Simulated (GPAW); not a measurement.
# MgNi3C (Pm-3m): the C K absorption edge

What does one-electron theory with a core hole give for the C K edge of MgNi3C (Pm-3m)?

Method: X-ray absorption from dipole matrix elements to empty bands, plane-wave PAW LDA, in GPAW 26.7.0.

**1. Starting point**

Symmetry: Pm-3m, No. 221, cubic system. Conventional cell: a = 3.809 Å, b = 3.809 Å, c = 3.809 Å, α = 90.00°, β = 90.00°, γ = 90.00°. Nearest to Ni lie 2 C at 1.90 Å and 4 Mg at 2.69 Å and 8 Ni at 2.69 Å. Mg has 12 Ni at 2.69 Å nearest. Nearest to C lie 6 Ni at 1.90 Å. Farther neighbours are not listed.

Coordinates:

```cif
data_structure
_symmetry_space_group_name_H-M 'P 1'
_symmetry_Int_Tables_number 1
_cell_length_a 3.8089
_cell_length_b 3.8089
_cell_length_c 3.8089
_cell_angle_alpha 90.000
_cell_angle_beta 90.000
_cell_angle_gamma 90.000
_cell_volume 55.26
loop_
_atom_site_label
_atom_site_type_symbol
_atom_site_fract_x
_atom_site_fract_y
_atom_site_fract_z
_atom_site_occupancy
Ni1 Ni 0.50000 0.50000 0.00000 1
Ni2 Ni 0.50000 0.00000 0.50000 1
Ni3 Ni 0.00000 0.50000 0.50000 1
Mg4 Mg 0.00000 0.00000 0.00000 1
C5 C 0.50000 0.50000 0.50000 1
```

**2. The field without a hole**

A plain self-consistent run shows whether there is a gap and which moments survive; both decide the set-up of the core-hole run.

Contents of scf.py:

```python
import numpy as np
from ase import Atoms
from ase.parallel import parprint, paropen
from gpaw import GPAW, PW, FermiDirac, Mixer, MixerDif, setup_paths
from gpaw.test import gen
setup_paths.insert(0, '.')
gen('C', name='nch1s', xcname='LDA', corehole=(1, 0, 0), write_xml=True)
from gpaw.mpi import world
world.barrier()

atoms = Atoms('Ni3MgC',
    cell=[[3.8089, 0, 0],
     [0, 3.8089, 0],
     [0, 0, 3.8089]],
    scaled_positions=[[0.5, 0.5, 0],
     [0.5, 0, 0.5],
     [0, 0.5, 0.5],
     [0, 0, 0],
     [0.5, 0.5, 0.5]],
    magmoms=[2.0, 2.0, 2.0, 0.0, 0.0],
    pbc=True)
atoms.calc = calc = GPAW(legacy_gpaw=True, mode=PW(430), xc='LDA', setups={4: 'nch1s'},
    kpts={'size': (7, 7, 7), 'gamma': True}, occupations=FermiDirac(0.05),
    charge=0, mixer=MixerDif(0.05, 8, 50), maxiter=150,
    convergence={'density': 0.0001}, txt='scf.txt')
energy = atoms.get_potential_energy() + calc.get_reference_energy()
ef = calc.get_fermi_level()
out = dict(energy=energy, fermi=ef, forces=atoms.get_forces().tolist(), magmoms=atoms.get_magnetic_moments().tolist())
parprint(f'all-electron energy {energy:.4f} eV, Fermi level {ef:.4f} eV')
ev = np.array([[calc.get_eigenvalues(k, s) for k in range(len(calc.get_ibz_k_points()))] for s in range(calc.get_number_of_spins())])
out['homo'], out['lumo'], out['counts'] = ev[ev < ef].max(), ev[ev > ef].min(), sorted(set((ev < ef).sum((0, 2)).tolist()))
out['filled'] = (ev[:, 0] < ef).sum(1).tolist()
import json
with paropen('out.json', 'w') as f:
    json.dump(out, f)
```

Started as:

```
OMP_NUM_THREADS=1 mpirun -n 4 gpaw python scf.py
```

Numbers of over 12 decimals in the logs are rounded to 6 here.

Log:

```text
Input parameters:
  convergence: {density: 0.0001}
  kpts: {gamma: True,
         size: (7, 7, 7)}
  maxiter: 150
  mixer: {backend: pulay,
          beta: 0.05,
          method: difference,
          nmaxold: 8,
          weight: 50}
  mode: {ecut: 430.0,
         name: pw}
  occupations: {fixmagmom: False,
                name: fermi-dirac,
                width: 0.05}
  setups: {4: nch1s}

Initialize ...

[... PAW data sets ...]

Reference energy: -130347.820173  # eV

Spin-polarized calculation.
Initial magnetic moment: 6.000000

[... convergence settings ...]
Symmetries present (total): 48
  [... symmetry matrices ...]

343 k-points: 7 x 7 x 7 Monkhorst-Pack grid
20 k-points in the irreducible part of the Brillouin zone
       k-points in crystal coordinates                weights
   0:     0.00000000    0.00000000    0.00000000          1/343
   1:     0.14285714    0.00000000    0.00000000          6/343
   2:     0.14285714    0.14285714    0.00000000         12/343
   3:     0.14285714    0.14285714    0.14285714          8/343
   4:     0.28571429    0.00000000    0.00000000          6/343
   5:     0.28571429    0.14285714    0.00000000         24/343
   6:     0.28571429    0.14285714    0.14285714         24/343
   7:     0.28571429    0.28571429    0.00000000         12/343
   8:     0.28571429    0.28571429    0.14285714         24/343
   9:     0.28571429    0.28571429    0.28571429          8/343
          ...
  19:     0.42857143    0.42857143    0.42857143          8/343

Wave functions: Plane wave expansion
  Cutoff energy: 430.000 eV
  Number of coefficients (min, max): 1094, 1141
  Pulay-stress correction: 0.000000 eV/Ang^3 (de/decut=0.000000)
  Using FFTW library
  Wavefunction extrapolation:
    Improved wavefunction reuse through dual PAW basis

Occupation numbers: Fermi-Dirac:
  width: 0.0500  # eV

Eigensolver
   Davidson(niter=2)

Densities:
  Coarse grid: 20*20*20 grid
  Fine grid: 40*40*40 grid
  Total Charge: 0.000000

Density mixing:
  Method: difference
  Backend: pulay
  Linear mixing parameter: 0.05
  old densities: 8
  Width of damping distribution: 1.1
  Damping of long wavelength oscillations: 50

[... Hamiltonian set-up ...]
Number of atoms: 5
Number of atomic orbitals: 48
Number of bands in calculation: 45
Number of valence electrons: 62
Bands to converge: occupied

... initialized

Initializing position-dependent things.

Density initialized from atomic densities
Creating initial wave functions:
  45 bands from LCAO basis set

Positions:
   0 Ni     1.904450    1.904450    0.000000    ( 0.0000,  0.0000,  2.0000)
   1 Ni     1.904450    0.000000    1.904450    ( 0.0000,  0.0000,  2.0000)
   2 Ni     0.000000    1.904450    1.904450    ( 0.0000,  0.0000,  2.0000)
   3 Mg     0.000000    0.000000    0.000000    ( 0.0000,  0.0000,  0.0000)
   4 C      1.904450    1.904450    1.904450    ( 0.0000,  0.0000,  0.0000)

Unit cell:
           periodic     x           y           z      points  spacing
  1. axis:    yes    3.808900    0.000000    0.000000    20     0.1904
  2. axis:    yes    0.000000    3.808900    0.000000    20     0.1904
  3. axis:    yes    0.000000    0.000000    3.808900    20     0.1904

  Lengths:   3.808900   3.808900   3.808900
  Angles:   90.000000  90.000000  90.000000

Effective grid spacing dv^(1/3) = 0.1904

iter:   1   -37.673545                   +6.0066
iter:   2   -38.432494   -0.53  -1.40    +3.2108
iter:   3   -37.959056   -1.05  -1.47    +1.3906
iter:   4   -37.949374   -2.34  -1.87    +0.9892
iter:   5   -37.991253   -2.86  -1.95    +0.3149
iter:   6   -38.063590   -2.73  -2.07    -0.0574
iter:   7   -38.011776   -2.79  -2.13    -0.0709
iter:   8   -38.012571   -4.32  -2.65    -0.0625
iter:   9   -38.008205c  -4.24  -2.71    -0.0508
iter:  10   -38.007715c  -5.47  -3.47    -0.0480
iter:  11   -38.007749c  -6.06  -3.78    -0.0319
iter:  12   -38.007773c  -6.21  -4.26c   +0.0022
iter:  13   -38.007740c  -6.94  -4.52c   +0.0064
iter:  14   -38.007758c  -7.60c -4.58c   +0.0049

Converged after 14 iterations.

Dipole moment: (-0.000000, -0.000000, -0.000000) |e|*Ang

Total magnetic moment: (0.000000, 0.000000, 0.004892)
Local magnetic moments:
   0 Ni ( 0.000000,  0.000000,  0.001632)
   1 Ni ( 0.000000,  0.000000,  0.001632)
   2 Ni ( 0.000000,  0.000000,  0.001632)
   3 Mg ( 0.000000,  0.000000, -0.000036)
   4 C  ( 0.000000,  0.000000,  0.000137)

Energy contributions relative to reference atoms: (reference = -130347.820173)

Kinetic:        +23.106841
Potential:      -15.210886
External:        +0.000000
XC:             -45.964831
Entropy (-ST):   -0.037388
Local:           +0.079811
SIC:             +0.000000
--------------------------
Free energy:    -38.026453
Extrapolated:   -38.007758

Spin contamination: 0.000267 electrons
Showing only first 2 kpts
                      Up                     Down
 Kpt  Band  Eigenvalues  Occupancy  Eigenvalues  Occupancy
  0    29      6.72496    1.00000      6.72705    1.00000
  0    30      6.72496    1.00000      6.72705    1.00000
  0    31      7.00871    0.99990      7.01035    0.99990
  0    32     10.87172    0.00000     10.87281    0.00000

  1    29      6.85942    0.99999      6.86139    0.99999
  1    30      6.85942    0.99999      6.86139    0.99999
  1    31      6.93724    0.99998      6.93886    0.99998
  1    32     11.00057    0.00000     11.00161    0.00000

Fermi level: 7.46899

No gap
No difference between direct/indirect transitions

Forces in eV/Ang:
  0 Ni    0.00000    0.00000    0.00000
  1 Ni    0.00000    0.00000    0.00000
  2 Ni    0.00000    0.00000    0.00000
  3 Mg    0.00000    0.00000    0.00000
  4 C    -0.00000   -0.00000    0.00000
Scalar-relativistic atomic LDA calculation for C (Carbon, Z=6)
Core hole in 1s state (1s occupation: 2.0)
300 radial gridpoints.
|------------------------------------------------|
|------------------------------------------------|
[... the atom generator's iteration count ...]

Energy contributions:
-------------------------
Kinetic:      +37.233774
XC:            -4.729621
Potential:    -69.944456
-------------------------
Total:        -37.440303

state      eigenvalue         ekin         rmax
-----------------------------------------------
1s^2.0 :    -9.951671    15.733548        0.175
2s^2.0 :    -0.501207     1.649369        1.216
2p^2.0 :    -0.198967     1.233970        1.191
-----------------------------------------------
(units: Bohr and Hartree)

Generating PAW setup
Kinetic energy of the core from tauc = 31.481335
Cutoffs:
rc(s)=1.200
rc(p)=1.200
rc(d)=1.200
rc(vbar)=1.080
rc(comp)=1.200
rc(nct)=1.200

Kinetic energy of the core states: 31.467096
Charge: 0.0
Core electrons: 2.0
Valence electrons: 4.0
Pseudo-core charge: 0.032813
Shape function alpha=6.944
Pseudo-electron charge 4.032078
state    eigenvalue         norm
--------------------------------
2s(2) :    -0.501207     1.045313
*s    :     0.498793
2p(2) :    -0.198967     0.954320
*p    :     0.801033
*d    :     0.000000
--------------------------------

Diagonalizing with gridspacing h=0.050

state   all-electron     PAW
-------------------------------
2s:      -0.501207    -0.501829
2p:      -0.198967    -0.199729
*d:                    0.045938
*f:                    0.074849
-------------------------------
all-electron energy -130385.8279 eV, Fermi level 7.4690 eV
```

The job ended after 25 s (4 MPI ranks of Arm Neoverse N1, shared host; peak memory 0.25 GiB; 99 s of CPU time).

The mesh shows no gap, so the system is treated as a metal and the core electron is put at the Fermi level (neutral cell).

**3. Spectrum without a core hole, C atom 5**

This cheap baseline ignores the attraction of the hole: it shows the absorber's empty states as they are in the ground state. The data set with a hole of occupation 0 only carries the core orbital.

The absorber has 6 Ni at 1.90 Å (octahedral, site symmetry m-3m).

Contents of xas.py:

```python
import numpy as np
from ase import Atoms
from ase.parallel import parprint, paropen
from gpaw import GPAW, PW, FermiDirac, Mixer, MixerDif, setup_paths
from gpaw.test import gen
setup_paths.insert(0, '.')
gen('C', name='nch1s', xcname='LDA', corehole=(1, 0, 0), write_xml=True)
from gpaw.mpi import world
world.barrier()

atoms = Atoms('Ni3MgC',
    cell=[[3.8089, 0, 0],
     [0, 3.8089, 0],
     [0, 0, 3.8089]],
    scaled_positions=[[0.5, 0.5, 0],
     [0.5, 0, 0.5],
     [0, 0.5, 0.5],
     [0, 0, 0],
     [0.5, 0.5, 0.5]],
    magmoms=[2.0, 2.0, 2.0, 0.0, 0.0],
    pbc=True)
atoms.calc = calc = GPAW(legacy_gpaw=True, mode=PW(430), xc='LDA', setups={4: 'nch1s'},
    kpts={'size': (9, 9, 9), 'gamma': True}, occupations=FermiDirac(0.1),
    charge=0, mixer=MixerDif(0.05, 8, 50), maxiter=150,
    convergence={'density': 0.0001}, txt='scf.txt')
energy = atoms.get_potential_energy() + calc.get_reference_energy()
ef = calc.get_fermi_level()
out = dict(energy=energy, fermi=ef, forces=atoms.get_forces().tolist(), magmoms=atoms.get_magnetic_moments().tolist())
parprint(f'all-electron energy {energy:.4f} eV, Fermi level {ef:.4f} eV')
ev = np.array([[calc.get_eigenvalues(k, s) for k in range(len(calc.get_ibz_k_points()))] for s in range(calc.get_number_of_spins())])
out['homo'], out['lumo'], out['counts'] = ev[ev < ef].max(), ev[ev > ef].min(), sorted(set((ev < ef).sum((0, 2)).tolist()))
out['filled'] = (ev[:, 0] < ef).sum(1).tolist()

from ase.units import Ha
from gpaw.xas import dipole_matrix_elements
nb = int(calc.get_number_of_electrons() / 2) + 51
top = nb
nscf = calc.fixed_density(kpts={'size': (7, 7, 7), 'gamma': True},
    convergence={'eigenstates': 1.0}, txt='nscf.txt')
nscf.diagonalize_full_hamiltonian(nbands=nb)
cell = atoms.cell.array
ops = [cell.T @ U.T @ np.linalg.inv(cell.T) for U in nscf.wfs.kd.symmetry.op_scc]
E = np.arange(-25, 34, 0.1)
fwhm = np.interp(E, [4, 25], [0.9, 3.5])
Y, X, zero, highest = 0, 0, 1e9, 1e9
for spin in range(nscf.get_number_of_spins()):
    wfs = nscf.wfs
    A = dipole_matrix_elements(wfs.setups[4])
    eps = np.zeros((wfs.kd.nibzkpts, nb))
    d = np.zeros((3, A.shape[1], wfs.kd.nibzkpts, nb), complex)
    for kpt in wfs.kpt_u:
        if kpt.s == spin and 4 in kpt.P_ani:
            eps[kpt.k] = kpt.eps_n * Ha
            d[:, :, kpt.k] = (kpt.weight * wfs.nspins / 2) ** 0.5 * np.inner(A, kpt.P_ani[4])
    world.sum(eps)
    world.sum(d)
    T = np.einsum('amkn,bmkn->abkn', d, d.conj()).real
    T = sum(np.einsum('ai,ijkn,bj->abkn', R, T, R) for R in ops) / len(ops)
    empty = eps > ef
    zero, highest = min(zero, eps[empty].min()), min(highest, eps[:, top - 1].min())
    lines = [(eps, T, empty)] if spin == 0 else lines + [(eps, T, empty)]
for eps, T, empty in lines:
    f = np.einsum('aakn->akn', T).reshape(3, -1)
    x = eps.ravel() - zero
    w = np.interp(x, E, fwhm) / 2.35482
    g = np.exp(-0.5 * ((E[:, None] - x) / w) ** 2) / (w * (2 * np.pi) ** 0.5)
    Y = Y + (f * empty.ravel()) @ g.T
    X = X + (f * ~empty.ravel()) @ g.T
out.update(E=E.round(2).tolist(), xas=Y.tolist(), xes=X.tolist(), zero=zero, valid=highest - zero, nk=len(eps), nb=nb)
for i in range(0, len(E), 10):
    parprint(f'{E[i]:7.2f}', *(f'{v:10.3e}' for v in Y[:, i]))
import json
with paropen('out.json', 'w') as f:
    json.dump(out, f)
```

Started as:

```
OMP_NUM_THREADS=1 mpirun -n 4 gpaw python xas.py
```

Log:

```text
Input parameters:
  convergence: {density: 0.0001}
  kpts: {gamma: True,
         size: (9, 9, 9)}
  maxiter: 150
  mixer: {backend: pulay,
          beta: 0.05,
          method: difference,
          nmaxold: 8,
          weight: 50}
  mode: {ecut: 430.0,
         name: pw}
  occupations: {fixmagmom: False,
                name: fermi-dirac,
                width: 0.1}
  setups: {4: nch1s}

Initialize ...

[...]
2s:      -0.501207    -0.501829
2p:      -0.198967    -0.199729
*d:                    0.045938
*f:                    0.074849
-------------------------------
all-electron energy -130385.8332 eV, Fermi level 7.5034 eV
 -25.00 9.100e-252 9.100e-252 9.100e-252
 -24.00 5.225e-242 5.225e-242 5.225e-242
 -23.00 1.915e-232 1.915e-232 1.915e-232
 -22.00 4.481e-223 4.481e-223 4.481e-223
[...]
32.00  2.018e-04  2.018e-04  2.018e-04
  33.00  2.232e-04  2.232e-04  2.232e-04
[key lines of the parts left out:]
Converged after 13 iterations.
Dipole moment: (-0.000000, -0.000000, -0.000000) |e|*Ang
Free energy:    -38.077466
Fermi level: 7.50336
```

Wall time 2 min (4 MPI ranks); peak memory 0.43 GiB.

The C K spectrum, C atom 5, no core hole (energy from the lowest empty level; intensity scaled to a mean of 1 over the first 20 eV):

| E (eV) | intensity |
| --- | --- |
| -2.0 | 0.00 |
| -1.5 | 0.00 |
| -1.0 | 0.01 |
| -0.5 | 0.14 |
| 0.0 | 0.73 |
| 0.5 | 1.32 |
| 1.0 | 1.13 |
| 1.5 | 0.56 |
| 2.0 | 0.38 |
| 2.5 | 0.58 |
| 3.0 | 0.93 |
| 3.5 | 1.56 |
| 4.0 | 2.09 |
| 4.5 | 1.98 |
| 5.0 | 1.46 |
| 5.5 | 1.33 |
| 6.0 | 1.09 |
| 6.5 | 1.18 |
| 7.0 | 1.68 |
| 7.5 | 1.98 |
| 8.0 | 1.84 |
| 8.5 | 1.52 |
| 9.0 | 1.12 |
| 9.5 | 0.66 |
| 10.0 | 0.35 |
| 10.5 | 0.25 |
| 11.0 | 0.23 |
| 11.5 | 0.23 |
| 12.0 | 0.24 |
| 12.5 | 0.26 |
| 13.0 | 0.28 |
| 13.5 | 0.32 |
| 14.0 | 0.39 |
| 14.5 | 0.50 |
| 15.0 | 0.67 |
| 15.5 | 0.90 |
| 16.0 | 1.14 |
| 16.5 | 1.36 |
| 17.0 | 1.49 |
| 17.5 | 1.51 |
| 18.0 | 1.41 |
| 18.5 | 1.23 |
| 19.0 | 1.04 |
| 19.5 | 0.91 |
| 20.0 | 0.85 |
| 20.5 | 0.85 |
| 21.0 | 0.88 |
| 21.5 | 0.90 |
| 22.0 | 0.89 |
| 22.5 | 0.86 |
| 23.0 | 0.81 |
| 23.5 | 0.76 |
| 24.0 | 0.72 |
| 24.5 | 0.70 |
| 25.0 | 0.69 |
| 25.5 | 0.69 |
| 26.0 | 0.69 |
| 26.5 | 0.68 |
| 27.0 | 0.65 |
| 27.5 | 0.62 |
| 28.0 | 0.59 |
| 28.5 | 0.54 |
| 29.0 | 0.49 |
| 29.5 | 0.44 |
| 30.0 | 0.39 |
| 30.5 | 0.36 |
| 31.0 | 0.33 |
| 31.5 | 0.33 |
| 32.0 | 0.34 |

Main maxima below 24 eV (height): 0.6 eV (1.35), 4.2 eV (2.17), 7.6 eV (1.98), 17.3 eV (1.52) and 21.6 eV (0.90). A K edge sees empty p states; the first features are C p mixed into the empty d states of the Ni neighbours, and the broad ones above probably into the cations' higher empty bands.

The same matrix elements for filled bands give the C K emission of C atom 5 (ground-state approximation; energy from the lowest empty level, largest value 1):

| E (eV) | emission |
| --- | --- |
| -24.00 | 0.00 |
| -23.25 | 0.00 |
| -22.50 | 0.00 |
| -21.75 | 0.00 |
| -21.00 | 0.00 |
| -20.25 | 0.00 |
| -19.50 | 0.00 |
| -18.75 | 0.00 |
| -18.00 | 0.00 |
| -17.25 | 0.00 |
| -16.50 | 0.00 |
| -15.75 | 0.00 |
| -15.00 | 0.00 |
| -14.25 | 0.00 |
| -13.50 | 0.00 |
| -12.75 | 0.00 |
| -12.00 | 0.01 |
| -11.25 | 0.00 |
| -10.50 | 0.00 |
| -9.75 | 0.00 |
| -9.00 | 0.00 |
| -8.25 | 0.00 |
| -7.50 | 0.30 |
| -6.75 | 0.97 |
| -6.00 | 0.79 |
| -5.25 | 0.90 |
| -4.50 | 0.87 |
| -3.75 | 0.27 |
| -3.00 | 0.22 |
| -2.25 | 0.11 |
| -1.50 | 0.08 |
| -0.75 | 0.13 |
| 0.00 | 0.25 |
| 0.75 | 0.02 |
| 1.50 | 0.00 |
| 2.25 | 0.00 |
| 3.00 | 0.00 |

Emission maxima: -6.6 eV (0.97), -5.0 eV (1.00) and -0.2 eV (0.28).

**4. Reference energy of the supercell**

The photon energy needs a difference of total energies, so the cell and mesh of the coming hole run are first run without a hole.

scf.py, as its differences from that of step 2:

```diff
@@ -10,15 +10,30 @@
 
-atoms = Atoms('Ni3MgC',
-    cell=[[3.8089, 0, 0],
-     [0, 3.8089, 0],
-     [0, 0, 3.8089]],
-    scaled_positions=[[0.5, 0.5, 0],
+atoms = Atoms('Ni12Mg4C4',
+    cell=[[3.8089, 3.8089, 3.8089],
+     [-3.8089, 3.8089, -3.8089],
+     [-3.8089, -3.8089, 3.8089]],
+    scaled_positions=[[0.25, 0, 0.75],
+     [0.25, 0.5, 0.25],
+     [0.75, 0, 0.25],
+     [0.75, 0.5, 0.75],
+     [0.25, 0.75, 0],
+     [0.25, 0.25, 0.5],
+     [0.75, 0.75, 0.5],
+     [0.75, 0.25, 0],
+     [0.5, 0.25, 0.25],
+     [0.5, 0.75, 0.75],
+     [0, 0.25, 0.75],
+     [0, 0.75, 0.25],
+     [0, 0, 0],
+     [0, 0.5, 0.5],
      [0.5, 0, 0.5],
-     [0, 0.5, 0.5],
-     [0, 0, 0],
-     [0.5, 0.5, 0.5]],
-    magmoms=[2.0, 2.0, 2.0, 0.0, 0.0],
+     [0.5, 0.5, 0],
+     [0.5, 0, 0],
+     [0.5, 0.5, 0.5],
+     [0, 0, 0.5],
+     [0, 0.5, 0]],
+    magmoms=[2.0, 2.0, 2.0, 2.0, 2.0, 2.0, 2.0, 2.0, 2.0, 2.0, 2.0, 2.0, 0.0, 0.0, 0.0, 0.0, 0.0, 0.0, 0.0, 0.0],
     pbc=True)
-atoms.calc = calc = GPAW(legacy_gpaw=True, mode=PW(430), xc='LDA', setups={4: 'nch1s'},
-    kpts={'size': (7, 7, 7), 'gamma': True}, occupations=FermiDirac(0.05),
+atoms.calc = calc = GPAW(legacy_gpaw=True, mode=PW(430), xc='LDA', setups={16: 'nch1s'},
+    kpts={'size': (4, 4, 4), 'gamma': True}, occupations=FermiDirac(0.1),
     charge=0, mixer=MixerDif(0.05, 8, 50), maxiter=150,
```

Started as:

```
OMP_NUM_THREADS=1 mpirun -n 4 gpaw python scf.py
```

Log:

```text
Input parameters:
  convergence: {density: 0.0001}
  kpts: {gamma: True,
         size: (4, 4, 4)}
  maxiter: 150
  mixer: {backend: pulay,
          beta: 0.05,
          method: difference,
          nmaxold: 8,
          weight: 50}
  mode: {ecut: 430.0,
         name: pw}
  occupations: {fixmagmom: False,
                name: fermi-dirac,
                width: 0.1}
  setups: {16: nch1s}

Initialize ...

[...]
2s(2) :    -0.501207     1.045313
*s    :     0.498793
2p(2) :    -0.198967     0.954320
*p    :     0.801033
*d    :     0.000000
--------------------------------

Diagonalizing with gridspacing h=0.050

state   all-electron     PAW
-------------------------------
2s:      -0.501207    -0.501829
2p:      -0.198967    -0.199729
*d:                    0.045938
*f:                    0.074849
-------------------------------
all-electron energy -521543.3490 eV, Fermi level 7.5079 eV
[key lines of the parts left out:]
Converged after 15 iterations.
Dipole moment: (0.000000, 0.000000, 0.000000) |e|*Ang
Free energy:   -152.324548
Fermi level: 7.50793
```

Elapsed: 7 min, on 4 MPI ranks; peak memory 0.66 GiB.

Reference energy: -521543.349 eV with the cores included.

(Part 1 of 3 ends here.)

[Banner, clock and machine lines of the logs are left out without a mark of their own.]

[Logs are printed without paths, hosts, clocks, repeated set-up lines and the standing remarks that a program may print on its own settings, such as how far it seeks lower states.]

[Hosts, paths, dates, database ids (printed as entryN), source tags and the programs' standing remarks are cut or masked in the printed files.]

[Lists of maxima count a maximum above −3 eV only where it reaches 4 % of the highest in the window and stands out from its surroundings by 2 % of it (1.5 % where it reaches 55 %); shoulders and weaker maxima are passed over, and of the rest the first, up to two pre-edge ones and the few strongest are named.]
